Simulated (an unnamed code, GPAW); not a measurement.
# Cutoff, mesh and smearing for 1T-FeClI monolayer

Wanted: a convergence study on the slab 1T-FeClI monolayer.

Program: GPAW 26.7.0 and the unnamed code. Level of theory: unnamed-code plane waves; layer without images along its normal, relaxation of atoms and in-plane cell, in the first sound run; inputs show where later runs differ. Results are calculated unless marked as measured.

## (1) The starting structure

The cell holds 3 atoms: 1 I, 1 Fe and 1 Cl. Its edges and angles: a = 3.604 Å, b = 3.604 Å, c = 20.629 Å, α = 90.0°, β = 90.0°, γ = 120.0°. Vacuum lies along c.

## (2) Relaxing the atoms

The atoms are relaxed first, since the surface dipole, and with it the work function, follows the positions of the outer layers.

input.yaml

```yaml
crystal:
  lattice:
    - [3.603982, 0.0, 0.0]
    - [-1.801991, 3.1211399668, 0.0]
    - [0.0, 0.0, 20.6293845382]
  atoms:
    - { symbol: I, position: [0.6666666667, 0.3333333333, 0.4362708923] }
    - { symbol: Fe, position: [0.0, 0.0, 0.5169097768], spin: 4.0 }
    - { symbol: Cl, position: [0.3333333333, 0.6666666667, 0.5637291077] }
  periodic: [true, true, false]
magnetization:
  spin_polarized: true
kpoints:
  mp_grid: { grid: [9, 9, 1] }
hamiltonian:
  xc: pbe
scf:
  occupations: { method: fermi_dirac, width: 0.05 }
relax:
  f_tol: 0.01
  max_steps: 90
  cell: {}
```

Launch:

```bash
> dft run input.yaml --threads 4 --pin off --max-ram 8192MiB --backend cpu --events-out ev --progress --plain --runs-dir out
```

Numbers of over 12 decimals in the logs are rounded to 6 here.

The program printed:

```text
Warning: crystal.periodic: the lattice vector that does not repeat stood 0.000° off the slab's normal, 20.629 Å along it as the deck builds it. The run solves the slab on a vector along the normal, 29.059 Å long, with every atom where it was (on the deck's vector they left 18.00 Å outside them, and the widest stretch free of ions among them is 1.66 Å). A fractional position that the run reports is one of the run's ce [...]
crystal.periodic: the lattice vector that does not repeat stood 0.000° off the slab's normal, 20.629 Å along it as the deck builds it. The run solves the slab on a vector along the normal, 29.059 Å long, with every atom where it was (on the deck's vector they left 18.00 Å outside them, and the widest stretch free of ions among them is 1.66 Å). A fractional position that the run reports is one of the run's cell, which [...]
Engine: dft, x86_64-unknown-linux-gnu
Pseudopotentials: kind: paw
Pseudopotential: I, paw, valence charge 17, recommended cutoff 420 eV (normal), I.paw
Pseudopotential: Fe, paw, valence charge 16, recommended cutoff 420 eV (normal), Fe.paw
Pseudopotential: Cl, paw, valence charge 7, recommended cutoff 420 eV (normal), Cl.paw
Functional definition: PBE
  parameter kappa = 0.804
  parameter beta = 0.066725
  exchange = pbe_x(kappa = kappa, mu = beta*pi^2/3)
  correlation = pbe_c(beta = beta)
Crystal: 3 atoms, lattice volume = 326.869 Å³
Basis set: ecut = 420 eV, 6301 PW (Γ), exchange–correlation on 50×50×400 points (8 copies of the dense FFT grid, shifted against one another)
Bands: 27, of which v1, the nominal top of the filled ones, is band 20 counted from 1 (19 counted from 0)
Symmetry: 6 space group operations
Space group: P3m1 (ITA 156), of the structure as read, at distance tolerance 6.9e-5 Å
Magnetic group: BNS 156.49 (UNI 1279), of the structure as read, at distance tolerance 6.9e-5 Å
k-points: 12 of 81 (time reversal used)
Non-local potential: I, projectors of the file, l = 0: 2, l = 1: 2, l = 2: 2, l = 3: 2
Non-local potential: Fe, projectors of the file, l = 0: 3, l = 1: 2, l = 2: 3, l = 3: 1
Non-local potential: Cl, projectors of the file, l = 0: 2, l = 1: 2, l = 2: 2
PAW form: soft (Blöchl's): semilocal exchange-correlation on the pseudo side does not see the compensation charge
PAW one-centre angular grid: I, 590 points (default); XC on 64 Gauss nodes
PAW one-centre angular grid: Fe, 590 points (default); XC on 64 Gauss nodes
PAW one-centre angular grid: Cl, 110 points (default); XC on 64 Gauss nodes
Initial density: superposition of atomic densities (neutral atoms: chi_scale 0, normalization atom)
Starting moments: Σ|m| = 4 μB on 1 of 3 sites
Initial wavefunctions: pseudopotential atomic-orbital guess
Functional: x = pbe(κ = 0.804, μ = 0.219515), c = pbe(β = 0.066725)
iter 1 solved again at ethr=1.03e-3 eV; its pass at ethr=3.10e-3 eV (dr2=4.13e-1 eV) is discarded
SCF iter   1: F=—  HF=-13072.539527 eV  |F-HF|=—  |Δ(HF+E_count)|=         —  Δρ=7.58e-3 (↑6.30e-3 ↓7.58e-3)  dr2=4.23e-1  dr2_m=5.60e-2  M=3.999 μB ∫|m|=4.011 μB  β_m=0.30  ethr=1.03e-3  ⟨swp⟩=1.4  Hψ=6532  notcnv=0
Mixer restart at iter 1: flushing history
preconditioner: auto → LDOS  [metal: Δε(μ)=0.047 eV  Ē_g=10.556 eV  σ=0.050 eV  W_gap=0.23  n_scr=16 (ndim 8)  ℏωp=9.6 eV  f_vac=0.776  D(μ)=1.86/eV (n_scr^D=8)]
spin=Collinear: LDOS preconditioning applied to the charge; magnetization (m = ρ↑ − ρ↓) channel mixes plain (no charge-response kernel on spin).
SCF iter   2: F=—  HF=-13072.853984 eV  |F-HF|=—  |Δ(HF+E_count)|=   3.14e-1  Δρ=5.32e-3 (↑4.80e-3 ↓5.32e-3)  dr2=1.35e-1  dr2_m=3.74e-2  M=3.995 μB ∫|m|=4.008 μB  β_m=0.43  ethr=1.03e-3  ⟨swp⟩=4.8  Hψ=1570  notcnv=0  defer=8
SCF iter   3: F=—  HF=-13073.212561 eV  |F-HF|=—  |Δ(HF+E_count)|=         —  Δρ=6.36e-3 (↑6.36e-3 ↓5.27e-3)  dr2=3.86e-2  dr2_m=8.60e-2  M=3.820 μB ∫|m|=3.839 μB  β_m=0.43  ethr=3.38e-4  ⟨swp⟩=4.5  Hψ=1672  notcnv=0  defer=34
SCF iter   4: F=—  HF=-13073.259596 eV  |F-HF|=—  |Δ(HF+E_count)|=         —  Δρ=4.37e-3 (↑4.37e-3 ↓4.00e-3)  dr2=8.84e-3  dr2_m=4.64e-2  M=3.806 μB ∫|m|=3.828 μB  β_m=0.43  ethr=9.64e-5  ⟨swp⟩=2.8  Hψ=1070  notcnv=0  defer=36
SCF iter   5: F=—  HF=-13073.292854 eV  |F-HF|=—  |Δ(HF+E_count)|=   3.33e-2  Δρ=3.01e-3 (↑3.01e-3 ↓2.83e-3)  dr2=3.99e-3  dr2_m=2.26e-2  M=3.797 μB ∫|m|=3.821 μB  β_m=0.71  ethr=2.21e-5  ⟨swp⟩=3.0  Hψ=1253  notcnv=0  defer=35
SCF iter   6: F=—  HF=-13073.318103 eV  |F-HF|=—  |Δ(HF+E_count)|=   2.52e-2  Δρ=3.82e-4 (↑1.62e-4 ↓3.82e-4)  dr2=4.30e-4  dr2_m=1.45e-4  M=3.766 μB ∫|m|=3.796 μB  β_m=0.71  ethr=9.98e-6  ⟨swp⟩=3.2  Hψ=1530  notcnv=0  defer=36
SCF iter   7: F=—  HF=-13073.318310 eV  |F-HF|=—  |Δ(HF+E_count)|=   2.07e-4  Δρ=1.06e-4 (↑1.06e-4 ↓9.85e-5)  dr2=1.12e-4  dr2_m=1.50e-5  M=3.765 μB ∫|m|=3.795 μB  β_m=0.76  ethr=1.08e-6  ⟨swp⟩=3.9  Hψ=1631  notcnv=0  defer=36
SCF iter   8: F=—  HF=-13073.318391 eV  |F-HF|=—  |Δ(HF+E_count)|=   8.08e-5  Δρ=7.59e-5 (↑7.59e-5 ↓5.27e-5)  dr2=2.92e-5  dr2_m=5.32e-6  M=3.767 μB ∫|m|=3.796 μB  β_m=0.67  ethr=2.79e-7  ⟨swp⟩=2.5  Hψ=1142  notcnv=0  defer=36
SCF iter   9: F=—  HF=-13073.318399 eV  |F-HF|=—  |Δ(HF+E_count)|=   7.91e-6  Δρ=2.46e-5 (↑9.77e-6 ↓2.46e-5)  dr2=2.34e-6  dr2_m=5.22e-7  M=3.767 μB ∫|m|=3.796 μB  β_m=0.72  ethr=7.30e-8  ⟨swp⟩=3.2  Hψ=1316  notcnv=0  defer=36
SCF iter  10: F=—  HF=-13073.318403 eV  |F-HF|=—  |Δ(HF+E_count)|=   4.86e-6  Δρ=6.91e-6 (↑3.75e-6 ↓6.91e-6)  dr2=2.06e-7  dr2_m=4.57e-8  M=3.767 μB ∫|m|=3.796 μB  β_m=0.71  ethr=5.84e-9  ⟨swp⟩=2.9  Hψ=1269  notcnv=0  defer=36
SCF iter  11: F=—  HF=-13073.318404 eV  |F-HF|=—  |Δ(HF+E_count)|=   3.86e-7  Δρ=3.25e-6 (↑3.25e-6 ↓2.37e-6)  dr2=6.57e-8  dr2_m=9.21e-9  M=3.767 μB ∫|m|=3.796 μB  β_m=0.64  ethr=5.16e-10  ⟨swp⟩=3.2  Hψ=1377  notcnv=0  defer=36
SCF iter  12: F=-13073.318404 eV  HF=-13073.318404 eV  |F-HF|=4.16e-9  |Δ(HF+E_count)|=   8.25e-9  Δρ=1.04e-6 (↑6.70e-7 ↓1.04e-6)  dr2=2.92e-9  dr2_m=1.55e-9  M=3.767 μB ∫|m|=3.796 μB  ethr=1.64e-10  ⟨swp⟩=3.4  Hψ=2773  notcnv=0
SCF 1 converged in 12 iterations: F = -13073.318404 eV  dr2 = 2.92e-9
  greatest PAW one-centre occupation: 1.004 electrons in one spin orbital (limit 2), on the Fe atom at site 1 (counted from 0), in its partial waves of l = 1
relax step   1: F+E_penalty+E_count = -13073.31840379 eV  Δ(F+E_penalty+E_count) = +0.000e0 eV  max|allowed force component| = 2.198e0 eV/Å  Δτ_max = 0.0000 Å  P = +8.060 N/m  Ω = 326.869 Å³  fix = [c, alpha, beta]  reactions: c +0.000 N/m  (12 SCF iters, dr2 threshold 1.00e-7 eV, accepted)
Crystal: 3 atoms, lattice volume = 332.925 Å³
[...]
Basis set: ecut = 420 eV, 7141 PW (Γ), exchange–correlation on 54×54×400 points (8 copies of the dense FFT grid, shifted against one another)
Initial wavefunctions: pseudopotential atomic-orbital guess (no wavefunctions were taken with the density)
iter 1 solved again at ethr=3.07e-6 eV; its pass at ethr=3.10e-3 eV (dr2=1.23e-3 eV) is discarded
SCF iter   1: F=—  HF=-13073.924217 eV  |F-HF|=—  |Δ(HF+E_count)|=         —  Δρ=3.51e-4 (↑3.51e-4 ↓2.91e-4)  dr2=5.43e-5  dr2_m=1.68e-5  M=4.000 μB ∫|m|=4.026 μB  β_m=0.65  ethr=3.07e-6  ⟨swp⟩=4.3  Hψ=7105  notcnv=0
preconditioner: auto → LDOS  [metal: Δε(μ)=0.039 eV  Ē_g=9.446 eV  σ=0.050 eV  W_gap=0.19  n_scr=12 (ndim 8)  ℏωp=9.1 eV  f_vac=0.772  D(μ)=2.65/eV (n_scr^D=10)]
spin=Collinear: LDOS preconditioning applied to the charge; magnetization (m = ρ↑ − ρ↓) channel mixes plain (no charge-response kernel on spin).
SCF iter   2: F=—  HF=-13073.947869 eV  |F-HF|=—  |Δ(HF+E_count)|=   2.37e-2  Δρ=1.33e-4 (↑1.33e-4 ↓1.05e-4)  dr2=2.17e-5  dr2_m=2.41e-6  M=4.000 μB ∫|m|=4.026 μB  β_m=0.56  ethr=1.36e-7  ⟨swp⟩=3.3  Hψ=1522  notcnv=0
SCF iter   3: F=—  HF=-13073.951888 eV  |F-HF|=—  |Δ(HF+E_count)|=   4.02e-3  Δρ=5.11e-5 (↑5.11e-5 ↓4.05e-5)  dr2=2.41e-6  dr2_m=5.17e-7  M=4.000 μB ∫|m|=4.026 μB  β_m=0.66  ethr=5.42e-8  ⟨swp⟩=2.5  Hψ=1118  notcnv=0  defer=1
SCF iter   4: F=—  HF=-13073.952957 eV  |F-HF|=—  |Δ(HF+E_count)|=   1.07e-3  Δρ=6.04e-6 (↑6.04e-6 ↓5.24e-6)  dr2=3.04e-7  dr2_m=2.37e-8  M=4.000 μB ∫|m|=4.026 μB  β_m=0.65  ethr=6.01e-9  ⟨swp⟩=3.2  Hψ=1447  notcnv=0  defer=1
SCF iter   5: F=—  HF=-13073.952975 eV  |F-HF|=—  |Δ(HF+E_count)|=   1.75e-5  Δρ=2.35e-6 (↑2.35e-6 ↓1.58e-6)  dr2=4.60e-8  dr2_m=4.21e-9  M=4.000 μB ∫|m|=4.026 μB  β_m=0.62  ethr=7.60e-10  ⟨swp⟩=2.6  Hψ=1178  notcnv=0  defer=1
SCF iter   6: F=—  HF=-13073.952977 eV  |F-HF|=—  |Δ(HF+E_count)|=   2.34e-6  Δρ=2.28e-6 (↑2.28e-6 ↓5.48e-7)  dr2=1.24e-8  dr2_m=4.03e-9  M=4.000 μB ∫|m|=4.026 μB  β_m=0.56  ethr=1.15e-10  ⟨swp⟩=3.8  Hψ=1390  notcnv=0  defer=2
SCF iter   7: F=—  HF=-13073.952977 eV  |F-HF|=—  |Δ(HF+E_count)|=   1.28e-7  Δρ=1.24e-6 (↑1.24e-6 ↓3.86e-7)  dr2=2.77e-9  dr2_m=1.71e-9  M=4.000 μB ∫|m|=4.026 μB  β_m=0.75  ethr=3.09e-11  ⟨swp⟩=2.1  Hψ=832  notcnv=0  defer=2
SCF iter   8: F=—  HF=-13073.952978 eV  |F-HF|=—  |Δ(HF+E_count)|=   3.23e-7  Δρ=1.67e-7 (↑1.67e-7 ↓1.42e-7)  dr2=3.18e-10  dr2_m=6.15e-12  M=4.000 μB ∫|m|=4.026 μB  β_m=0.65  ethr=6.92e-12  ⟨swp⟩=3.2  Hψ=1301  notcnv=0  defer=3
SCF iter   9: F=—  HF=-13073.952968 eV  |F-HF|=—  |Δ(HF+E_count)|=   9.96e-6  Δρ=5.62e-7 (↑5.62e-7 ↓4.43e-7)  dr2=6.60e-9  dr2_m=3.44e-10  M=4.000 μB ∫|m|=4.026 μB  β_m=0.65  ethr=1.00e-12  ⟨swp⟩=6.0  Hψ=2051  notcnv=0  defer=9
SCF iter  10: F=—  HF=-13073.952968 eV  |F-HF|=—  |Δ(HF+E_count)|=   1.12e-8  Δρ=5.53e-7 (↑5.53e-7 ↓4.39e-7)  dr2=6.33e-9  dr2_m=3.31e-10  M=4.000 μB ∫|m|=4.026 μB  β_m=0.62  ethr=1.00e-12  ⟨swp⟩=1.2  Hψ=661  notcnv=0  defer=9
SCF iter  11: F=—  HF=-13073.952968 eV  |F-HF|=—  |Δ(HF+E_count)|=   1.53e-8  Δρ=5.08e-7 (↑5.08e-7 ↓3.87e-7)  dr2=5.33e-9  dr2_m=2.70e-10  M=4.000 μB ∫|m|=4.026 μB  β_m=0.81  ethr=1.00e-12  ⟨swp⟩=2.1  Hψ=867  notcnv=0  defer=9
SCF iter  12: F=—  HF=-13073.952968 eV  |F-HF|=—  |Δ(HF+E_count)|=   3.06e-9  Δρ=3.75e-7 (↑3.75e-7 ↓2.69e-7)  dr2=2.80e-9  dr2_m=1.37e-10  M=4.000 μB ∫|m|=4.026 μB  β_m=0.90  ethr=1.00e-12  ⟨swp⟩=2.9  Hψ=1067  notcnv=0  defer=9
SCF iter  13: F=—  HF=-13073.952968 eV  |F-HF|=—  |Δ(HF+E_count)|=   1.11e-9  Δρ=3.57e-7 (↑3.57e-7 ↓2.61e-7)  dr2=2.59e-9  dr2_m=1.25e-10  M=4.000 μB ∫|m|=4.026 μB  β_m=0.95  ethr=1.00e-12  ⟨swp⟩=1.3  Hψ=706  notcnv=0  defer=9
SCF iter  14: F=—  HF=-13073.952968 eV  |F-HF|=—  |Δ(HF+E_count)|=   3.94e-9  Δρ=1.84e-7 (↑1.84e-7 ↓1.44e-7)  dr2=7.68e-10  dr2_m=3.67e-11  M=4.000 μB ∫|m|=4.026 μB  β_m=0.92  ethr=1.00e-12  ⟨swp⟩=2.6  Hψ=1024  notcnv=0  defer=9
SCF iter  15: F=—  HF=-13073.952968 eV  |F-HF|=—  |Δ(HF+E_count)|=  8.26e-10  Δρ=1.35e-7 (↑1.35e-7 ↓1.02e-7)  dr2=3.51e-10  dr2_m=1.89e-11  M=4.000 μB ∫|m|=4.026 μB  β_m=0.91  ethr=1.00e-12  ⟨swp⟩=2.0  Hψ=850  notcnv=0  defer=9
SCF iter  16: F=—  HF=-13073.952968 eV  |F-HF|=—  |Δ(HF+E_count)|=  3.64e-10  Δρ=4.96e-8 (↑4.96e-8 ↓3.92e-8)  dr2=6.19e-11  dr2_m=2.69e-12  M=4.000 μB ∫|m|=4.026 μB  β_m=0.74  ethr=1.00e-12  ⟨swp⟩=2.6  Hψ=955  notcnv=0  defer=9
SCF iter  17: F=-13073.952968 eV  HF=-13073.952968 eV  |F-HF|=7.28e-11  |Δ(HF+E_count)|=  1.20e-10  Δρ=3.21e-9 (↑3.21e-9 ↓3.09e-9)  dr2=5.91e-14  dr2_m=1.45e-14  M=4.000 μB ∫|m|=4.026 μB  ethr=1.00e-12  ⟨swp⟩=7.2  Hψ=3442  notcnv=0
SCF 7 converged in 17 iterations: F = -13073.952968 eV  dr2 = 5.91e-14
relax step   7: F+E_penalty+E_count = -13073.95296768 eV  Δ(F+E_penalty+E_count) = -2.176e-3 eV  max|allowed force component| = 5.159e-3 eV/Å  Δτ_max = 0.0000 Å  P = +0.048 N/m  Ω = 365.954 Å³  fix = [c, alpha, beta]  reactions: c +0.000 N/m  stress off target by 4.78e-2 N/m on what of the cell is left free  SCF on the basis re-selected at this cell (its energy is not comparable with the rows above)  (17 SCF iters)
basis re-selected at this cell: Δ(F+E_penalty+E_count) = -2.176e-3 eV, ΔP = +0.039 N/m vs the last step (what re-selecting the basis moved, of the pressure what is left beyond the Pulay correction that the steps carried, after the strain that the cell walked since its last selection, with what the two solves' SCF thresholds leave and, on support functions, any second-order correction that the steps lacked; it is no measure of the basis error at this ecutwfc). The dense FFT grid was sized anew with the basis: this SCF ran on 27×27×200 points, the steps before it on 25×25×200, so part of this shift can come from that change (see relax.cell in the input reference). [rest of the remark cut]
SCF converged after 17 iterations
Magnetization: 3.9998 μB (21.9999 up, 18.0001 down)
Absolute magnetization: 4.0270 μB (∫|ρ↑−ρ↓|, with the PAW one-centre terms)
Spin contamination: 0.0155 ħ² per cell (⟨S²⟩ above its minimum at these occupations)
Per-site moments (μB) at R_I (Å): [(0.188390, 1.152020), (3.422319, 1.043815), (0.128825, 1.043815)]
Free energy (F): -13073.952968 eV
Harris-Foulkes:  -13073.952968 eV  (|F-HF|=7.28e-11)
Internal energy: -13073.930379 eV  (E = F + TS)
E sigma→0 (E₀):  -13073.941673 eV
Entropy (-TS):   -0.022589 eV (-7.530 meV/atom)
Fermi energy:    -5.131434 eV
--- Per-component energies (eV) ---
  E_band       = -1267.994602
  E_kinetic    = 689.988288
  E_local      = -72299.985888  (includes V_loc(G=0)·N_el)
  E_nonlocal   = 168.724232
  E_hartree    = 35645.051631
  E_xc         = -348.448902
  E_vxc        = -396.184199  (∫ρ·V_xc dr)
  E_paw        = -6847.501750  (= ΣΔE_a)
  E_vpaw       = -720.641214  (= ΣTr[D̂ρ^β])
  E_aug_tail   = 0.000914  (compensation charges beyond the density's cutoff)
  E_ewald      = 29918.241097
  E_smearing   = -0.022589  (= −TS)
  E_closure    = -0.000000  (closes the sum)
  Σ components = -13073.952968   (vs F -13073.952968, Δ=0.00e0)
--- Forces (eV/Å), atoms counted from 1 ---
  atom   1  I      0.00000000    -0.00000000    -0.00515934
  atom   2  Fe    -0.00000000     0.00000000     0.00506171
  atom   3  Cl    -0.00000000     0.00000000     0.00009767
  max |Σ_I F_I| component: 4.61e-8 eV/Å
--- 2D stress c σ (N/m, compression-positive) ---
        0.047758       0.000000      -0.000000
        0.000000       0.047758      -0.000000
       -0.000000      -0.000000       0.000000
  P = ½ c Tr σ = 0.0478 N/m
--- Relaxed structure (6 steps of the walk, 6 accepted, 1 SCFs on fresh bases) ---
  F+E_penalty+E_count = -13073.95296768 eV   max|allowed force component| = 5.159e-3 eV/Å   (the final SCF, on the basis selected at the relaxed cell)
  cell:  # Å, volume = 365.9544 Å³
    - [3.813376, 0, 0]
    - [-1.906688, 3.302480, 0]
    - [0, 0, 29.058769]
  atoms:
    - { symbol: I, position: [0.666667, 0.333333, 0.305233] }
    - { symbol: Fe, position: [-2.3291016595396634e-18, 0, 0.364362] }
    - { symbol: Cl, position: [0.333333, 0.666667, 0.407288] }
```

It took 35 s on 4 threads of Intel Xeon Platinum 8559C (Emerald Rapids), shared host; peak memory 0.84 GiB.

Relaxation path:

| step | energy less that of the first step (eV) | largest force component (eV/Å) | volume (Å³) |
| --- | --- | --- | --- |
| 1 | 0.0000 | 2.1980 | 326.87 |
| 2 | -0.4292 | 1.0621 | 332.92 |
| 3 | -0.5509 | 0.4344 | 336.78 |
| 4 | -0.6216 | 0.0670 | 353.87 |
| 5 | -0.6322 | 0.0317 | 364.43 |
| 6 | -0.6324 | 0.0057 | 365.95 |
| 7* | -0.6346 | 0.0052 | 365.95 |

Relaxation steps marked * repeat the geometry before them on a plane-wave basis chosen anew for their cell, so energy and pressure can jump there.

The run keeps the 6 symmetry operations that it works with, so distortions that break them were not tested.

| cell as run | before | after | change |
| --- | --- | --- | --- |
| a (Å) | 3.604 | 3.813 | +5.8 % |
| b (Å) | 3.604 | 3.813 | +5.8 % |

The atoms that moved most (Å, along periodic axes as changes of fractional coordinates times the final cell, across vacuum about the mean position):

| atom | dx | dy | dz | length |
| --- | --- | --- | --- | --- |
| Cl3 | 0.000 | 0.000 | 0.206 | 0.206 |
| I1 | 0.000 | 0.000 | -0.130 | 0.130 |
| Fe2 | 0.000 | 0.000 | -0.076 | 0.076 |

The relaxed structure:

```xyz
3
Lattice="3.8134 0.0000 0.0000 -1.9067 3.3025 0.0000 0.0000 0.0000 29.0588" Properties=species:S:1:pos:R:3
I     1.9067    1.1008    8.8697
Fe    0.0000    0.0000   10.5879
Cl    0.0000    2.2017   11.8353
```

This step gave:

- free energy: -13073.9530 eV
- smearing term TS: 0.02259 eV
- magnetization: 4.000 μB
- absolute magnetization: 4.027 μB
- site moments: 0.1884, 3.422, 0.1288 μB
- symmetry operations: 6

Site moment by atom:

| atom | site moment (μB) |
| --- | --- |
| I1 | 0.19 |
| Fe2 | 3.42 |
| Cl3 | 0.13 |

The relaxation lowered the energy of the cell by 0.635 eV.

[end of part 1 of 3]

[Logs are printed without paths, hosts, clocks, repeated set-up lines and the standing remarks that a program may print on its own settings, such as how far it seeks lower states.]

[Hosts, paths, dates, database ids (printed as entryN), source tags and the programs' standing remarks are cut or masked in the printed files.]
